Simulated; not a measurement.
# What went wrong? random rock-salt alloy of CaS and PbS (64 atoms)

Program: an electronic-structure code. The cell: 28 Ca, 32 S and 4 Pb.

input.yaml

```yaml
crystal:
  lattice:
    - [11.4416, 0.0, 0.0]
    - [0.0, 11.4416, 0.0]
    - [0.0, 0.0, 11.4416]
  atoms:
    - { symbol: Ca, position: [0.00097, 0.0046, 0.00049] }
    - { symbol: S, position: [0.25058, 0.0029, 0.99925] }
    - { symbol: Ca, position: [0.9997, 0.25124, 0.24902] }
    - { symbol: S, position: [0.25232, 0.2483, 0.2474] }
    - { symbol: Ca, position: [0.24917, 0.99898, 0.25243] }
    - { symbol: S, position: [0.99996, 0.99994, 0.24781] }
    - { symbol: Ca, position: [0.24803, 0.24854, 0.00027] }
    - { symbol: S, position: [0.00122, 0.24888, 0.00083] }
    - { symbol: Pb, position: [0.0023, 0.00012, 0.49934] }
    - { symbol: S, position: [0.24719, 0.99747, 0.49755] }
    - { symbol: Ca, position: [0.99839, 0.24932, 0.75013] }
    - { symbol: S, position: [0.24639, 0.24995, 0.74901] }
    - { symbol: Ca, position: [0.25041, 0.00166, 0.74646] }
    - { symbol: S, position: [0.99886, 0.99973, 0.74991] }
    - { symbol: Pb, position: [0.25173, 0.25073, 0.50043] }
    - { symbol: S, position: [0.00104, 0.25008, 0.50123] }
    - { symbol: Ca, position: [0.00042, 0.49682, 0.00131] }
    - { symbol: S, position: [0.24842, 0.50145, 0.99698] }
    [... 40 atom lines left out ...]
    - { symbol: Ca, position: [0.50237, 0.74969, 0.74988] }
    - { symbol: S, position: [0.75101, 0.74822, 0.74939] }
    - { symbol: Pb, position: [0.75254, 0.49988, 0.74777] }
    - { symbol: S, position: [0.50095, 0.50061, 0.74787] }
    - { symbol: Ca, position: [0.74893, 0.75227, 0.49997] }
    - { symbol: S, position: [0.50126, 0.7473, 0.50004] }
kpoints:
  mp_grid: { grid: [1, 1, 1] }
hamiltonian:
  xc: pbe
scf:
  occupations: { method: fermi_dirac, width: 0.025 }
  max_iter: 75
output:
  forces: true
basis:
  ecutwfc: "80 eV"
```

On the command line:

```sh
dft run input.yaml --threads 4 --pin off --max-ram 8192MiB --backend cpu --events-out ev --progress --plain --runs-dir out
```

Numbers of over 12 decimals in the logs are rounded to 6 here.

The log of the run:

```text
Warning: basis.ecutwfc = 80 eV is below the records' recommended 420 eV, and the density's cutoff is lower with it unless basis.ecutrho_ratio is high enough to keep the records' density cutoff: compare with a run at a higher cutoff
Engine: dft, aarch64-unknown-linux-gnu
Pseudopotentials: kind: paw
Pseudopotential: Ca, paw, valence charge 10, recommended cutoff 420 eV (normal), Ca.paw
Pseudopotential: S, paw, valence charge 6, recommended cutoff 420 eV (normal), S.paw
Pseudopotential: Pb, paw, valence charge 14, recommended cutoff 420 eV (normal), Pb.paw
Functional definition: PBE
  parameter kappa = 0.804
  parameter beta = 0.066725
  exchange = pbe_x(kappa = kappa, mu = beta*pi^2/3)
  correlation = pbe_c(beta = beta)
Crystal: 64 atoms, lattice volume = 1497.822 Å³
Basis set: ecut = 80 eV, 2469 PW (Γ), exchange–correlation on 72×72×72 points (8 copies of the dense FFT grid, shifted against one another)
Bands: 328, of which v1, the nominal top of the filled ones, is band 264 counted from 1 (263 counted from 0)
Symmetry: 1 space group operations
Space group: P1 (ITA 1), of the structure as read, at distance tolerance 1.1e-4 Å
k-points: 1
Non-local potential: Ca, projectors of the file, l = 0: 3, l = 1: 2, l = 2: 2
Non-local potential: S, projectors of the file, l = 0: 2, l = 1: 2, l = 2: 2
Non-local potential: Pb, projectors of the file, l = 0: 2, l = 1: 2, l = 2: 2, l = 3: 2
PAW form: soft (Blöchl's): semilocal exchange-correlation on the pseudo side does not see the compensation charge
PAW one-centre angular grid: Ca, 110 points (default); XC on 64 Gauss nodes
PAW one-centre angular grid: S, 110 points (default); XC on 64 Gauss nodes
PAW one-centre angular grid: Pb, 590 points (default); XC on 64 Gauss nodes
Initial density: superposition of atomic densities (neutral atoms: chi_scale 0, normalization atom), corrected by the library's trained network
Initial wavefunctions: pseudopotential atomic-orbital guess
Functional: x = pbe(κ = 0.804, μ = 0.219515), c = pbe(β = 0.066725)
SCF iter   1: F=—  HF=-124987.807876 eV  |F-HF|=—  |Δ(HF+E_count)|=         —  Δρ=3.75e-1  dr2=1.72e3  ethr=1.77e-3  ⟨swp⟩=8.0  Hψ=1526  notcnv=0  defer=40
preconditioner: auto → Resta (q_TF=auto, 2.293 Å⁻¹)  ε∞=3.4  [insulator: Δε(μ)=0.101 eV  Ē_g=13.317 eV  σ=0.025 eV  W_gap=0.77  n_scr=304 (ndim 8)  ℏωp=20.8 eV  f_vac=0.000  D(μ)=17.68/eV (n_scr^D=80)  ε∞_Penn≈3.4]
SCF iter   2: F=—  HF=-124412.468361 eV  |F-HF|=—  |Δ(HF+E_count)|=    5.75e2  Δρ=2.17e-1  dr2=5.90e2  ethr=1.77e-3  ⟨swp⟩=4.0  Hψ=858  notcnv=0  defer=50
SCF iter   3: F=—  HF=-124074.736649 eV  |F-HF|=—  |Δ(HF+E_count)|=    3.38e2  Δρ=2.11e-2  dr2=2.24e1  ethr=1.77e-3  ⟨swp⟩=3.0  Hψ=799  notcnv=0  defer=60
SCF iter   4: F=—  HF=-124066.245075 eV  |F-HF|=—  |Δ(HF+E_count)|=    8.49e0  Δρ=8.46e-3  dr2=2.12e0  ethr=1.77e-3  ⟨swp⟩=6.0  Hψ=643  notcnv=0  defer=59
SCF iter   5: F=—  HF=-124065.565473 eV  |F-HF|=—  |Δ(HF+E_count)|=   6.80e-1  Δρ=2.33e-3  dr2=3.54e-1  ethr=4.02e-4  ⟨swp⟩=11.0  Hψ=958  notcnv=0  defer=62
SCF iter   6: F=—  HF=-124065.493159 eV  |F-HF|=—  |Δ(HF+E_count)|=   7.23e-2  Δρ=7.35e-4  dr2=2.32e-2  ethr=6.71e-5  ⟨swp⟩=12.0  Hψ=584  notcnv=0  defer=59
SCF iter   7: F=—  HF=-124065.487942 eV  |F-HF|=—  |Δ(HF+E_count)|=   5.22e-3  Δρ=1.41e-4  dr2=9.39e-4  ethr=4.39e-6  ⟨swp⟩=5.0  Hψ=547  notcnv=0  defer=37
automatic band count: iteration 7 solves 306 bands in place of 328: the levels show a gap, and the empty bands left out lie too high to hold charge; the band table lists the bands solved (type scf.n_extra_bands for more)
SCF iter   8: F=—  HF=-124063.736363 eV  |F-HF|=—  |Δ(HF+E_count)|=    1.75e0  Δρ=2.45e-4  dr2=1.75e-3  ethr=1.78e-7  ⟨swp⟩=3.0  Hψ=661  notcnv=0  defer=37
SCF iter   9: F=—  HF=-124063.736054 eV  |F-HF|=—  |Δ(HF+E_count)|=   3.09e-4  Δρ=1.57e-4  dr2=7.32e-4  ethr=1.78e-7  ⟨swp⟩=2.0  Hψ=348  notcnv=0  defer=37
SCF iter  10: F=—  HF=-124063.735840 eV  |F-HF|=—  |Δ(HF+E_count)|=   2.13e-4  Δρ=1.25e-5  dr2=5.17e-6  ethr=1.39e-7  ⟨swp⟩=2.0  Hψ=396  notcnv=0  defer=37
SCF iter  11: F=-124063.735838 eV  HF=-124063.735839 eV  |F-HF|=5.37e-7  |Δ(HF+E_count)|=   1.09e-6  Δρ=4.98e-6  dr2=8.01e-7  ethr=1.89e-10  ⟨swp⟩=15.0  Hψ=1508  notcnv=0
SCF 1 converged in 11 iterations: F = -124063.735838 eV  dr2 = 8.01e-7
[...]
SCF converged after 11 iterations
Free energy (F): -124063.735838 eV
Harris-Foulkes:  -124063.735839 eV  (|F-HF|=5.37e-7)
Internal energy: -124063.735838 eV  (E = F + TS)
E sigma→0 (E₀):  -124063.735838 eV
Fermi energy:    8.843877 eV
--- Per-component energies (eV) ---
  E_band       = -4243.243681
  E_kinetic    = 12004.078964
  E_local      = -20133.256960  (includes V_loc(G=0)·N_el)
  E_nonlocal   = 2057.653096
  E_hartree    = 5546.606922
  E_xc         = -7908.854462
  E_vxc        = -8252.275922  (∫ρ·V_xc dr)
  E_paw        = -83029.022773  (= ΣΔE_a)
  E_vpaw       = -1012.723077  (= ΣTr[D̂ρ^β])
  E_aug_tail   = 0.061381  (compensation charges beyond the density's cutoff)
  E_ewald      = -32601.002007
  E_smearing   = -0.000000  (= −TS)
  E_closure    = 0.000000  (closes the sum)
  Σ components = -124063.735838   (vs F -124063.735838, Δ=0.00e0)
--- Forces (eV/Å), atoms counted from 1 ---
  atom   1  Ca    -0.07762747    -0.23614565    -0.14916743
  atom   2  S      0.04342968    -0.16187662    -0.00332386
  atom   3  Ca     0.10195304    -0.22044039     0.11251825
  atom   4  S     -0.25066632     0.02875263    -0.05860953
  atom   5  Ca     0.21028569    -0.12313598    -0.56803209
  atom   6  S     -0.08688543     0.04325154     0.04097098
  atom   7  Ca     0.09894344     0.23824307    -0.15777343
  atom   8  S     -0.24032511     0.18043826    -0.04997323
  atom   9  Pb    -0.50131050    -0.30608917     0.01104361
  atom  10  S      0.03024977    -0.03224652     0.11602262
  atom  11  Ca     0.14796159    -0.14736497    -0.00941348
  atom  12  S      0.16563187    -0.00699825     0.11528781
  atom  13  Ca     0.03181727    -0.22727599     0.40315110
  atom  14  S      0.04385660     0.03462707     0.05065951
[...]
atom  63  Ca     0.19299649    -0.12813807    -0.10712203
  atom  64  S     -0.06686163     0.19454057     0.09742552
  max |Σ_I F_I| component: 6.61e-2 eV/Å
```

Elapsed: 11 s, on 4 threads of Arm Neoverse N1, shared host; peak memory 0.43 GiB.

Against a sound run (Kohn-Sham DFT, PBE, PAW (set soft_2), plane waves):

* r.m.s. difference of force components: 211.6 meV/Å
* longest difference of force vectors: 951.6 meV/Å
* force difference over r.m.s. force: 91.44 %

What is at fault here, and what would mend it?

A cutoff far too low: basis.ecutwfc = "80 eV".

The fix is to take out basis.ecutwfc.

The run converged all the same, so the exit status doesn't show the fault.

[Logs are printed without paths, hosts, clocks, repeated set-up lines and the standing remarks that a program may print on its own settings, such as how far it seeks lower states.]

[Hosts, paths, dates, database ids (printed as entryN), source tags and the programs' standing remarks are cut or masked in the printed files.]
